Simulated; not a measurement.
# RbCl (001) on ZrN(001): work function and capacitance, part 3 of 5

How does RbCl (001) on ZrN(001) act as a gate dielectric or work-function layer?

Plane-wave DFT, PBE-D3(BJ), built-in PAW.

So far, work function, upper face (eV): step 2 (the bare metal) 2.34; step 3 (18 atoms, units 1) 1.65.

## Step 6: Film on the metal, relaxed, 20 atoms, units 2

System of this step: 2 units of RbCl (001) on ZrN(001). The cell holds 20 atoms: 8 Zr, 8 N, 2 Rb and 2 Cl. Cell: a = 4.653 Å, b = 4.653 Å, c = 32.221 Å, α = 90.0°, β = 90.0°, γ = 90.0°. Regions: metal, 16 atoms (8 Zr and 8 N); film, 4 atoms (2 Rb and 2 Cl). Vacuum lies along c.

The next thickness, treated alike, to see whether the work function has settled and what the added layers screen.

input.yaml

```yaml
crystal:
  lattice:
    - [4.65276262, 0.0, 0.0]
    - [0.0, 4.65276262, 0.0]
    - [0.0, 0.0, 32.2214150836]
  atoms:
    - { symbol: Zr, position: [0.0, 0.5, 0.2793173415] }
    - { symbol: Zr, position: [0.5, 0.0, 0.2793173415] }
    - { symbol: "N", position: [0.0, 0.0, 0.2793173415] }
    - { symbol: "N", position: [0.5, 0.5, 0.2793173415] }
    - { symbol: Zr, position: [0.0, 0.0, 0.3494975313] }
    - { symbol: Zr, position: [0.5, 0.5, 0.3494975313] }
    - { symbol: "N", position: [0.0, 0.5, 0.3494975313] }
    - { symbol: "N", position: [0.5, 0.0, 0.3494975313] }
    - { symbol: Zr, position: [0.0, 0.5, 0.4196777212] }
    - { symbol: Zr, position: [0.5, 0.0, 0.4196777212] }
    - { symbol: "N", position: [0.0, 0.0, 0.4196777212] }
    - { symbol: "N", position: [0.5, 0.5, 0.4196777212] }
    - { symbol: Zr, position: [0.0, 0.0, 0.489857911] }
    - { symbol: Zr, position: [0.5, 0.5, 0.489857911] }
    - { symbol: "N", position: [0.0, 0.5, 0.489857911] }
    - { symbol: "N", position: [0.5, 0.0, 0.489857911] }
    - { symbol: Rb, position: [0.0, 0.0, 0.6185766526] }
    - { symbol: Cl, position: [0.5, 0.5, 0.6185766526] }
    - { symbol: Rb, position: [0.5, 0.5, 0.7206826585] }
    - { symbol: Cl, position: [0.0, 0.0, 0.7206826585] }
kpoints:
  mp_grid: { grid: [8, 8, 1] }
hamiltonian:
  xc: pbe
  dispersion: d3bj
scf:
  occupations: { method: fermi_dirac, width: 0.1 }
  convergence: { dr2_threshold: 1.0e-09 }
efield:
  axis: 3
  dipole_correction: true
  ramp_position: 0.97
  ramp_width: 0.06
relax:
  f_tol: 0.01
  max_steps: 90
  constraints: [{ sites: [0, 1, 2, 3, 4, 5, 6, 7] }]
output:
  dos: { projected: true, e_range: [-8, 6] }
  bader: true
  write_potential: true
  write_density: true
  volumetric_format: npy
  elf: true
```

Launch:

```sh
> dft run input.yaml --threads 4 --pin off --max-ram 12288MiB --backend cpu --events-out ev --progress --plain --runs-dir out
```

Numbers of over 12 decimals in the logs are rounded to 6 here.

Log:

```text
[...]
Crystal: 20 atoms, lattice volume = 697.536 Å³
Basis set: ecut = 420 eV, 13611 PW (Γ), exchange–correlation on 64×64×432 points (8 copies of the dense FFT grid, shifted against one another)
Bands: 104, of which v1, the nominal top of the filled ones, is band 84 counted from 1 (83 counted from 0)
Symmetry: 8 space group operations
[...]
k-points: 15 of 64
[...]
SCF iter   1: F=—  HF=-45273.042455 eV  |F-HF|=—  |Δ(HF+E_count)|=         —  Δρ=1.94e-3  dr2=2.04e-1  ethr=1.77e-3  p=-0.042 e·Å  D=-1.09e-2 V/Å  ΔV_dip=0.35 eV  dr2_dipole=3.54e-2  V_vac-E_F(+/−)=2.90/2.55 eV  ⟨swp⟩=7.6  Hψ=7061  notcnv=0  defer=3
[...]
SCF iter  12: F=-45273.013415 eV  HF=-45273.013415 eV  |F-HF|=8.00e-11  |Δ(HF+E_count)|=  8.51e-10  Δρ=2.14e-7  dr2=5.90e-10  ethr=1.00e-12  p=0.038 e·Å  D=9.90e-3 V/Å  ΔV_dip=-0.32 eV  dr2_dipole=1.85e-11  V_vac-E_F(+/−)=2.10/2.42 eV  ⟨swp⟩=22.1  Hψ=11766  notcnv=0
SCF 1 converged in 12 iterations: F = -45273.013415 eV  dr2 = 5.90e-10
[...]
relax step   1: F+E_penalty+E_count = -45273.01341477 eV  Δ(F+E_penalty+E_count) = +0.000e0 eV  max|allowed force component| = 1.783e0 eV/Å  Δτ_max = 0.0000 Å  (12 SCF iters, accepted)
[...]
SCF iter  12: F=-45273.164038 eV  HF=-45273.164038 eV  |F-HF|=2.98e-10  |Δ(HF+E_count)|=  1.89e-10  Δρ=1.00e-7  dr2=1.56e-10  ethr=1.00e-12  p=0.001 e·Å  D=3.78e-4 V/Å  ΔV_dip=-0.01 eV  dr2_dipole=2.51e-12  V_vac-E_F(+/−)=2.32/2.33 eV  ⟨swp⟩=9.8  Hψ=9458  notcnv=0
SCF 2 converged in 12 iterations: F = -45273.164038 eV  dr2 = 1.56e-10
relax step   2: F+E_penalty+E_count = -45273.16403820 eV  Δ(F+E_penalty+E_count) = -1.506e-1 eV  max|allowed force component| = 1.697e0 eV/Å  Δτ_max = 0.1941 Å  (12 SCF iters, accepted)
[...]
SCF iter  12: F=-45273.337560 eV  HF=-45273.337560 eV  |F-HF|=1.46e-11  |Δ(HF+E_count)|=  1.46e-10  Δρ=1.07e-7  dr2=2.36e-10  ethr=1.00e-12  p=0.047 e·Å  D=1.22e-2 V/Å  ΔV_dip=-0.39 eV  dr2_dipole=3.84e-12  V_vac-E_F(+/−)=1.97/2.36 eV  ⟨swp⟩=13.1  Hψ=10433  notcnv=0
SCF 3 converged in 12 iterations: F = -45273.337560 eV  dr2 = 2.36e-10
relax step   3: F+E_penalty+E_count = -45273.33755982 eV  Δ(F+E_penalty+E_count) = -1.735e-1 eV  max|allowed force component| = 1.949e-1 eV/Å  Δτ_max = 0.1950 Å  (12 SCF iters, accepted)
[...]
relax step   4: F+E_penalty+E_count = -45273.39163071 eV  Δ(F+E_penalty+E_count) = -5.407e-2 eV  max|allowed force component| = 1.258e-1 eV/Å  Δτ_max = 0.1934 Å  (11 SCF iters, accepted)
[...]
relax step   5: F+E_penalty+E_count = -45273.44033081 eV  Δ(F+E_penalty+E_count) = -4.870e-2 eV  max|allowed force component| = 1.046e-1 eV/Å  Δτ_max = 0.1936 Å  (12 SCF iters, accepted)
[...]
relax step   6: F+E_penalty+E_count = -45273.48307099 eV  Δ(F+E_penalty+E_count) = -4.274e-2 eV  max|allowed force component| = 7.062e-2 eV/Å  Δτ_max = 0.1930 Å  (12 SCF iters, accepted)
[...]
relax step   7: F+E_penalty+E_count = -45273.51198274 eV  Δ(F+E_penalty+E_count) = -2.891e-2 eV  max|allowed force component| = 5.262e-2 eV/Å  Δτ_max = 0.1930 Å  (12 SCF iters, accepted)
[...]
relax step   8: F+E_penalty+E_count = -45273.51655192 eV  Δ(F+E_penalty+E_count) = -4.569e-3 eV  max|allowed force component| = 9.587e-2 eV/Å  Δτ_max = 0.1599 Å  (11 SCF iters, accepted)
[...]
relax step   9: F+E_penalty+E_count = -45273.51668661 eV  Δ(F+E_penalty+E_count) = -1.347e-4 eV  max|allowed force component| = 1.560e-1 eV/Å  Δτ_max = 0.0325 Å  (8 SCF iters, accepted)
SCF iter   1: F=—  HF=-45273.518626 eV  |F-HF|=—  |Δ(HF+E_count)|=         —  Δρ=3.07e-4  dr2=1.57e-3  ethr=5.72e-6  p=0.112 e·Å  D=2.91e-2 V/Å  ΔV_dip=-0.94 eV  dr2_dipole=3.87e-5  V_vac-E_F(+/−)=1.40/2.34 eV  ⟨swp⟩=2.1  Hψ=2932  notcnv=0
[...]
SCF iter   8: F=-45273.517843 eV  HF=-45273.517843 eV  |F-HF|=2.98e-10  |Δ(HF+E_count)|=   5.08e-9  Δρ=1.26e-7  dr2=2.36e-10  ethr=1.00e-12  p=0.112 e·Å  D=2.90e-2 V/Å  ΔV_dip=-0.93 eV  dr2_dipole=1.65e-10  V_vac-E_F(+/−)=1.41/2.34 eV  ⟨swp⟩=10.4  Hψ=10644  notcnv=0
SCF 10 converged in 8 iterations: F = -45273.517843 eV  dr2 = 2.36e-10
relax step  10: F+E_penalty+E_count = -45273.51784327 eV  Δ(F+E_penalty+E_count) = -1.157e-3 eV  max|allowed force component| = 6.180e-3 eV/Å  Δτ_max = 0.0118 Å  (8 SCF iters, accepted)
[...]
SCF converged after 8 iterations
Free energy (F): -45273.517843 eV
[...]
Internal energy: -45273.246326 eV  (E = F + TS)
E sigma→0 (E₀):  -45273.382085 eV
Entropy (-TS):   -0.271517 eV (-13.576 meV/atom)
Fermi energy:    5.138633 eV
Dipole field:    D = 0.028966 V/Å  (p = 0.111659 e·Å, saw-weighted, corrected)
Work function:   Φ+ = 1.4076 eV   Φ− = 2.3409 eV
[...]
--- Forces (eV/Å), atoms counted from 1 ---
  atom   1  Zr     0.00000000     0.00000000     1.70541930
  atom   2  Zr     0.00000000     0.00000000     1.70541930
  atom   3  N      0.00000000     0.00000000    -0.87362191
  atom   4  N      0.00000000     0.00000000    -1.00867534
  atom   5  Zr     0.00000000     0.00000000     0.32832327
  atom   6  Zr    -0.00000000     0.00000000     0.29400080
  atom   7  N      0.00000000     0.00000000    -1.07719219
  atom   8  N      0.00000000     0.00000000    -1.07719219
  atom   9  Zr    -0.00000000     0.00000000     0.00062809
  atom  10  Zr     0.00000000     0.00000000     0.00062809
  atom  11  N     -0.00000000     0.00000000     0.00092511
  atom  12  N      0.00000000     0.00000000     0.00045939
  atom  13  Zr    -0.00000000     0.00000000    -0.00617975
  atom  14  Zr     0.00000000     0.00000000    -0.00454379
  atom  15  N      0.00000000     0.00000000     0.00530862
  atom  16  N      0.00000000     0.00000000     0.00530862
  atom  17  Rb     0.00000000     0.00000000    -0.00212227
  atom  18  Cl     0.00000000     0.00000000    -0.00055554
  atom  19  Rb    -0.00000000     0.00000000     0.00187527
  atom  20  Cl    -0.00000000     0.00000000     0.00179030
  max |Σ_I F_I| component: 3.17e-6 eV/Å
--- Band table (eV; the first three rows and the last of 15) ---
  k-point 0: bands = [... 80 lower, 2.7038, 2.7038, 2.8659, 2.8659, 3.7123, 4.6207, 4.7064, 4.7064, ... 16 higher]
  k-point 1: bands = [... 80 lower, 2.7755, 2.8949, 3.2099, 3.3181, 4.1587, 4.7497, 4.8736, 4.9372, ... 16 higher]
  k-point 2: bands = [... 80 lower, 3.0279, 3.7241, 4.0230, 4.2736, 4.6986, 4.9148, 5.0672, 5.3989, ... 16 higher]
  k-point 14: bands = [... 80 lower, 5.8997, 6.1898, 6.1898, 6.6138, 6.9511, 6.9511, 6.9967, 7.0095, ... 16 higher]
--- Relaxed structure (10 steps of the walk, 10 accepted, 0 SCFs on fresh bases) ---
  F+E_penalty+E_count = -45273.51784327 eV   max|allowed force component| = 6.180e-3 eV/Å
  atoms:
    - { symbol: Zr, position: [0.0, 0.5, 0.279317] }
    - { symbol: Zr, position: [0.5, 0.0, 0.279317] }
    - { symbol: N, position: [0.0, 0.0, 0.279317] }
    - { symbol: N, position: [0.5, 0.5, 0.279317] }
    - { symbol: Zr, position: [0.0, 0.0, 0.3494975313] }
    - { symbol: Zr, position: [0.5, 0.5, 0.3494975313] }
    - { symbol: N, position: [0.0, 0.5, 0.3494975313] }
    - { symbol: N, position: [0.5, 0.0, 0.3494975313] }
    - { symbol: Zr, position: [0, 0.5, 0.419661] }
    - { symbol: Zr, position: [0.5, 0.0, 0.419661] }
    - { symbol: N, position: [0, 0.0, 0.419726] }
    - { symbol: N, position: [0.5, 0.5, 0.421398] }
    - { symbol: Zr, position: [0, 0.0, 0.485343] }
    - { symbol: Zr, position: [0.5, 0.5, 0.489346] }
    - { symbol: N, position: [0, 0.5, 0.491486] }
    - { symbol: N, position: [0.5, 0.0, 0.491486] }
    - { symbol: Rb, position: [0, 0.0, 0.587108] }
    - { symbol: Cl, position: [0.5, 0.5, 0.582198] }
    - { symbol: Rb, position: [0.5, 0.5, 0.685229] }
    - { symbol: Cl, position: [0, 0.0, 0.686730] }
--- Bader charges: 20 sites ---
  site symbol  charge [e]  shift [e]
     0     Zr      1.8636     0.0009
     1     Zr      1.8636     0.0009
     2      N     -1.8631     0.0008
     3      N     -1.8649     0.0008
     4     Zr      1.8819     0.0010
     5     Zr      1.8564     0.0011
     6      N     -1.8740     0.0011
     7      N     -1.8740     0.0011
     8     Zr      1.8284     0.0011
     9     Zr      1.8284     0.0011
    10      N     -1.8791     0.0008
    11      N     -1.8851     0.0010
    12     Zr      1.8126     0.0006
    13     Zr      1.9830     0.0008
    14      N     -1.8184     0.0009
    15      N     -1.8184     0.0009
    16     Rb      0.8102     0.0000
    17     Cl     -0.8387     0.0000
    18     Rb      0.8459     0.0000
    19     Cl     -0.8582     0.0000
  estimated error of the sums over rays = 5.6e-4 e
```

It took 7.8 min on 4 threads of Arm Neoverse V1, shared host; peak memory 2.4 GiB.

Relaxation path:

| step | energy less that of the first step (eV) | largest force component (eV/Å) |
| --- | --- | --- |
| 1 | 0.0000 | 1.7834 |
| 2 | -0.1506 | 1.6965 |
| 3 | -0.3241 | 0.1949 |
| 4 | -0.3782 | 0.1258 |
| 5 | -0.4269 | 0.1046 |
| 6 | -0.4697 | 0.0706 |
| 7 | -0.4986 | 0.0526 |
| 8 | -0.5031 | 0.0959 |
| 9 | -0.5033 | 0.1560 |
| 10 | -0.5044 | 0.0062 |

The run keeps the 8 symmetry operations that it works with, so distortions that break them were not tested.

The atoms that moved most (Å):

| atom | dx | dy | dz | length |
| --- | --- | --- | --- | --- |
| Cl18 | 0.000 | 0.000 | -1.172 | 1.172 |
| Rb19 | 0.000 | 0.000 | -1.142 | 1.142 |
| Cl20 | 0.000 | 0.000 | -1.094 | 1.094 |
| Rb17 | 0.000 | 0.000 | -1.014 | 1.014 |
| Zr13 | 0.000 | 0.000 | -0.145 | 0.145 |
| N12 | 0.000 | 0.000 | 0.055 | 0.055 |
| N16 | 0.000 | 0.000 | 0.052 | 0.052 |
| N15 | 0.000 | 0.000 | 0.052 | 0.052 |

Final coordinates:

```xyz
20
Lattice="4.6528 0.0000 0.0000 0.0000 4.6528 0.0000 0.0000 0.0000 32.2214" Properties=species:S:1:pos:R:3
Zr    0.0000    2.3264    9.0000
Zr    2.3264    0.0000    9.0000
N     0.0000    0.0000    9.0000
N     2.3264    2.3264    9.0000
Zr    0.0000    0.0000   11.2613
Zr    2.3264    2.3264   11.2613
N     0.0000    2.3264   11.2613
N     2.3264    0.0000   11.2613
Zr    0.0000    2.3264   13.5221
Zr    2.3264    0.0000   13.5221
N     0.0000    0.0000   13.5242
N     2.3264    2.3264   13.5780
Zr    0.0000    0.0000   15.6384
Zr    2.3264    2.3264   15.7674
N     0.0000    2.3264   15.8364
N     2.3264    0.0000   15.8364
Rb    0.0000    0.0000   18.9175
Cl    2.3264    2.3264   18.7592
Rb    2.3264    2.3264   22.0790
Cl    0.0000    0.0000   22.1274
```

This step gave:

```
energy at zero smearing        : -45273.3821 eV
work function, upper face      : 1.408 eV
work function, lower face      : 2.341 eV
dipole along the normal        : 0.1117 e·Å
step between the vacuum levels : -0.9333 eV
```

The density of states has structure finer than the step of the table below, so its rows give means over 0.25 eV, whole bins alone (the curve runs from -8 to 2 eV). Peaks (eV: height): -5.050: 55.6, -4.070: 23.0, 1.890: 20.7.

Density of states against energy, zero at the Fermi level; means over each step:

| energy (eV) | density of states (states/eV a cell) |
| --- | --- |
| -7.50 | 0 |
| -7.25 | 0.621 |
| -7.00 | 2.85 |
| -6.75 | 3.50 |
| -6.50 | 5.08 |
| -6.25 | 8.86 |
| -6.00 | 8.68 |
| -5.75 | 11.2 |
| -5.50 | 19.0 |
| -5.25 | 28.5 |
| -5.00 | 46.3 |
| -4.75 | 23.1 |
| -4.50 | 12.3 |
| -4.25 | 15.4 |
| -4.00 | 19.9 |
| -3.75 | 14.6 |
| -3.50 | 11.4 |
| -3.25 | 5.08 |
| -3.00 | 2.37 |
| -2.75 | 0.779 |
| -2.50 | 0.208 |
| -2.25 | 1.27 |
| -2.00 | 2.01 |
| -1.75 | 2.30 |
| -1.50 | 2.41 |
| -1.25 | 2.79 |
| -1.00 | 3.52 |
| -0.75 | 3.04 |
| -0.50 | 3.40 |
| -0.25 | 6.14 |
| 0.00 | 7.77 |
| 0.25 | 9.79 |
| 0.50 | 8.94 |
| 0.75 | 9.66 |
| 1.00 | 8.99 |
| 1.25 | 10.7 |
| 1.50 | 12.5 |
| 1.75 | 15.1 |

Projected DOS per atom over height of the atomic layer and energy from the Fermi level. Layers: Zr2N2 Zr2N2 Zr2N2 Zr2N2 RbCl RbCl from below.

Ten even steps from '_' (0.00 states/eV) to '@' (5.27 states/eV), each cell a mean:
```
....__..____
..____..____
..__________
..__________
..__________
____________
____________
____________
____________
____________
____________
______..____
::____::____
--....::____
::......____
..----..**@@
__....__==::
__....______
__....______
____________
____________
____________
```
Columns: height of the atomic layer (Å) from 9 to 22.1 (not evenly spaced); rows upwards: energy from the Fermi level (eV) from -7.95 to 1.95.

Valence density in the ca plane at fractional y = 0.000, with atoms of Zr and N and Rb and Cl within 0.2 Å of it. It is the smooth field of the valence electrons, not physical close to the nuclei.

Ten even steps from '0' (0.0 e/Å³) to '9' (3.9 e/Å³), each cell a mean:
```
00000000000000000000268521389951147731389961
00000000000000000000123210136420013210135520
00000000000000000000001000001100001100001100
00000000000000000000022100011100012210001110
00000000000000000000379621135420158841024531
00000000000000000001598941269731288972137861
00000000000000000001499931258621279961126851
00000000000000000000146410123210135520012320
00000000000000000000011100001100001100001100
00000000000000000000011100012210011110012210
00000000000000000000145310269731135521269840
00000000000000000000279621498961158841398971
```
Columns run along c (16.0 Å, from fractional 0.03 to 0.53 of the cell), rows up along a (4.7 Å). Atoms in or near the plane, at fractional coordinates: Zr at (0.28, 0.50), N at (0.28, 0.00), Zr at (0.35, 0.00), N at (0.35, 0.50), Zr at (0.42, 0.50), N at (0.42, 0.00), Zr at (0.49, 0.00), N at (0.49, 0.50).

ELF in the ca plane at fractional y = 0.000, with atoms of Zr and N and Rb and Cl within 0.2 Å of it. It is the smooth field of the valence electrons, not physical close to the nuclei.

Values, 7 rows by 16 columns, each cell a mean:
```
0.00 0.00 0.00 0.00 0.01 0.02 0.23 0.72 0.68 0.42 0.66 0.40 0.68 0.52 0.62 0.57
0.00 0.00 0.00 0.01 0.01 0.03 0.12 0.31 0.33 0.19 0.32 0.18 0.34 0.23 0.28 0.29
0.00 0.00 0.00 0.01 0.02 0.02 0.04 0.52 0.61 0.44 0.72 0.37 0.66 0.40 0.65 0.74
0.00 0.00 0.00 0.01 0.02 0.02 0.04 0.63 0.52 0.52 0.48 0.48 0.50 0.50 0.58 0.63
0.00 0.00 0.00 0.01 0.02 0.03 0.05 0.38 0.48 0.36 0.64 0.29 0.53 0.30 0.55 0.66
0.00 0.00 0.00 0.01 0.01 0.03 0.16 0.47 0.49 0.22 0.42 0.22 0.50 0.33 0.37 0.29
0.00 0.00 0.00 0.00 0.01 0.02 0.25 0.70 0.59 0.47 0.54 0.46 0.56 0.54 0.55 0.61
```
Columns run along c (16.0 Å, from fractional 0.03 to 0.53 of the cell), rows up along a (4.7 Å). Atoms in or near the plane, at fractional coordinates: Zr at (0.28, 0.50), N at (0.28, 0.00), Zr at (0.35, 0.00), N at (0.35, 0.50), Zr at (0.42, 0.50), N at (0.42, 0.00), Zr at (0.49, 0.00), N at (0.49, 0.50).

Electrostatic potential energy in the ca plane at fractional y = 0.000, with atoms of Zr and N and Rb and Cl within 0.2 Å of it. With pseudopotentials it is smooth inside the atoms' cores, unlike the true potential.

Ten even steps from '0' (-70 eV) to '9' (7 eV), each cell a mean:
```
99999999999999999999841488610048962268610037
99999999999999999999987899753478997799853468
99999999999999999999998999988889998899988889
99999999999999999999876789999999876678999999
99999999999999999998521368974689741148986479
99999999999999999997300048830278610027972049
99999999999999999997400158851378720037973259
99999999999999999998743579987899864468998789
99999999999999999999988899998999988889999999
99999999999999999999999999876689999999876689
99999999999999999999964698631258975588731258
99999999999999999999820388500037850158510037
```
Columns run along c (16.0 Å, from fractional 0.03 to 0.53 of the cell; values clipped at the 3rd and 97th percentile), rows up along a (4.7 Å). Atoms in or near the plane, at fractional coordinates: Zr at (0.28, 0.50), N at (0.28, 0.00), Zr at (0.35, 0.00), N at (0.35, 0.50), Zr at (0.42, 0.50), N at (0.42, 0.00), Zr at (0.49, 0.00), N at (0.49, 0.50).

The relaxation took 10 steps and lowered the energy by 0.50 eV; the largest force on the free atoms ends at 0.0062 eV/Å.

The work function is now 1.41 eV, -0.93 eV from the bare metal.

## Step 7: Single point, 20 atoms, units 2, field 0.1 V/Å

input.yaml

```yaml
crystal:
  lattice:
    - [4.65276262, 0.0, 0.0]
    - [0.0, 4.65276262, 0.0]
    - [0.0, 0.0, 32.2214150836]
  atoms:
    - { symbol: Zr, position: [0.0, 0.5, 0.2793173415] }
    - { symbol: Zr, position: [0.5, 0.0, 0.2793173415] }
    - { symbol: "N", position: [0.0, 0.0, 0.2793173415] }
    - { symbol: "N", position: [0.5, 0.5, 0.2793173415] }
    - { symbol: Zr, position: [0.0, 0.0, 0.3494975313] }
    - { symbol: Zr, position: [0.5, 0.5, 0.3494975313] }
    - { symbol: "N", position: [0.0, 0.5, 0.3494975313] }
    - { symbol: "N", position: [0.5, 0.0, 0.3494975313] }
    - { symbol: Zr, position: [0.0, 0.5, 0.4196607807] }
    - { symbol: Zr, position: [0.5, 0.0, 0.4196607807] }
    - { symbol: "N", position: [0.0, 0.0, 0.4197255996] }
    - { symbol: "N", position: [0.5, 0.5, 0.4213975034] }
    - { symbol: Zr, position: [0.0, 0.0, 0.4853429457] }
    - { symbol: Zr, position: [0.5, 0.5, 0.4893459124] }
    - { symbol: "N", position: [0.0, 0.5, 0.4914857386] }
    - { symbol: "N", position: [0.5, 0.0, 0.4914857386] }
    - { symbol: Rb, position: [0.0, 0.0, 0.5871084375] }
    - { symbol: Cl, position: [0.5, 0.5, 0.5821980432] }
    - { symbol: Rb, position: [0.5, 0.5, 0.6852289403] }
    - { symbol: Cl, position: [0.0, 0.0, 0.6867295533] }
kpoints:
  mp_grid: { grid: [8, 8, 1] }
hamiltonian:
  xc: pbe
  dispersion: d3bj
scf:
  occupations: { method: fermi_dirac, width: 0.1 }
  convergence: { dr2_threshold: 1.0e-10 }
efield:
  axis: 3
  dipole_correction: true
  ramp_position: 0.97
  ramp_width: 0.06
  amplitude: 0.1
output:
  write_potential: true
  write_density: true
  volumetric_format: npy
```

Log:

```text
[...]
Crystal: 20 atoms, lattice volume = 697.536 Å³
Basis set: ecut = 420 eV, 13611 PW (Γ)
Bands: 104, of which v1, the nominal top of the filled ones, is band 84 counted from 1 (83 counted from 0)
Symmetry: 8 space group operations
[...]
k-points: 15 of 64
[...]
k-point 0: bands = [... 80 lower, 2.6456, 2.6456, 2.8085, 2.8085, 3.6545, 4.5621, 4.6493, 4.6493, ... 16 higher]
  k-point 1: bands = [... 80 lower, 2.7170, 2.8377, 3.1523, 3.2600, 4.1009, 4.6926, 4.8165, 4.8786, ... 16 higher]
  k-point 2: bands = [... 80 lower, 2.9706, 3.6654, 3.9650, 4.2155, 4.6407, 4.8576, 5.0093, 5.3168, ... 16 higher]
  k-point 14: bands = [... 80 lower, 5.8419, 6.1262, 6.1262, 6.5564, 6.9175, 6.9175, 6.9404, 6.9533, ... 16 higher]
[key lines of the parts left out:]
SCF converged after 22 iterations
Free energy (F): -45273.541266 eV
Fermi energy:    5.079420 eV
Dipole field:    D = 0.085223 V/Å  (p = 0.328518 e·Å, saw-weighted, corrected)
```

Wall time 2.1 min (4 threads); peak memory 2.3 GiB.

The dipole is 0.329 e·Å.

## Step 8: Atoms held, 20 atoms, units 2, field -0.1 V/Å

input.yaml, as its differences from that of step 7:

```diff
@@ -39,3 +39,3 @@
   ramp_width: 0.06
-  amplitude: 0.1
+  amplitude: -0.1
 output:
```

Log:

```text
[...]
Crystal: 20 atoms, lattice volume = 697.536 Å³
Basis set: ecut = 420 eV, 13611 PW (Γ)
Bands: 104, of which v1, the nominal top of the filled ones, is band 84 counted from 1 (83 counted from 0)
Symmetry: 8 space group operations
[...]
k-points: 15 of 64
[...]
k-point 0: bands = [... 80 lower, 2.7148, 2.7148, 2.8760, 2.8760, 3.7222, 4.6312, 4.7162, 4.7162, ... 16 higher]
  k-point 1: bands = [... 80 lower, 2.7861, 2.9047, 3.2201, 3.3284, 4.1686, 4.7595, 4.8835, 4.9478, ... 16 higher]
  k-point 2: bands = [... 80 lower, 3.0377, 3.7348, 4.0334, 4.2838, 4.7086, 4.9246, 5.0772, 5.4284, ... 16 higher]
  k-point 14: bands = [... 80 lower, 5.9126, 6.2076, 6.2076, 6.6248, 6.9692, 6.9692, 7.0048, 7.0176, ... 16 higher]
[key lines of the parts left out:]
SCF converged after 26 iterations
Free energy (F): -45273.519481 eV
Fermi energy:    5.149898 eV
Dipole field:    D = -0.031388 V/Å  (p = -0.120994 e·Å, saw-weighted, corrected)
```

The job ended after 2.4 min (4 threads; peak memory 2.3 GiB; 9.6 min of CPU time).

The dipole is -0.121 e·Å.

(Part 3 of 5 ends here.)

[Logs are printed without paths, hosts, clocks, repeated set-up lines and the standing remarks that a program may print on its own settings, such as how far it seeks lower states.]

[Hosts, paths, dates, database ids (printed as entryN), source tags and the programs' standing remarks are cut or masked in the printed files.]

[Maps of the electrostatic potential energy from the program leave out the sawtooth potential of an applied field or a dipole correction, so their vacuum need not be flat; planar profiles and work functions include it.]
